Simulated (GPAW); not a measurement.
WO2 (2H monolayer), treated twice.

The cell holds 3 atoms: 1 W and 2 O. Cell: a = 2.782 Å, b = 2.782 Å, c = 13.900 Å, α = 90.0°, β = 90.0°, γ = 120.0°. Vacuum lies along c.

```xyz
3
Lattice="2.7825 0.0000 0.0000 -1.3912 2.4097 0.0000 0.0000 0.0000 13.9000" Properties=species:S:1:pos:R:3
W     0.0000    1.6065    6.9500
O     1.3912    0.8032    8.1628
O     1.3912    0.8032    5.7372
```

The structure was relaxed with LDA. The runs that relaxed it are not among those shown. Spin-orbit coupling is left out unless a run names it.

The first (GPAW, one-shot HSE06 on LDA, PAW, 9×9×1 mesh, static) moved the gap on the mesh from 1.45 eV to 2.34 eV.

Q: What gap does the second give (GPAW, G0W0 on LDA, PAW, 9×9×1 mesh, 70 bands, screening to 48 eV, full frequency, Hilbert transform)?

3.01 eV, that is +0.67 eV from the first. The hybrid holds a fixed share of exchange, while G0W0 computes the screening of this system.

These stock PAW sets were not made for GW; the filled d or f shell of W lies in the frozen core, which bears on start and correction.

In the G0W0 run levels were corrected at 2 k points alone, so a gap called «on the mesh» is the least over those, and an edge elsewhere would be missed.

Wall times in the study that this comes from, which may hold more runs than are used here (GPAW, WO2, 3 atoms, cutoff 600 eV), all on 8 MPI ranks of Arm Neoverse V1, shared host:

| run | level | k-mesh | bands | screening cutoff | frequencies | wall time |
| --- | --- | --- | --- | --- | --- | --- |
| SCF | LDA | 15×15×1 | – | – | – | 8 s |
| states at fixed density | LDA | 9×9×1 | 161 | – | – | 34 s |
| G0W0 | LDA | 9×9×1 | 70 | 48 eV | full frequency | 48 s |
| hybrid levels | HSE06 on LDA | 9×9×1 | – | – | – | 4.2 s |

Each time is that of one step. Some steps read the files of earlier runs, which need not all be listed here.

[Paths, hosts, dates, memory and timing lines, banners, echoed tables and standing remarks are left out of the program output.]

[Logs are printed without paths, hosts, clocks, repeated set-up lines and the standing remarks that a program may print on its own settings, such as how far it seeks lower states.]

[Runs of the session that timed out or met a known fault of the program may be left out.]

[Hosts, paths, dates, database ids (printed as entryN), source tags and the programs' standing remarks are cut or masked in the printed files.]
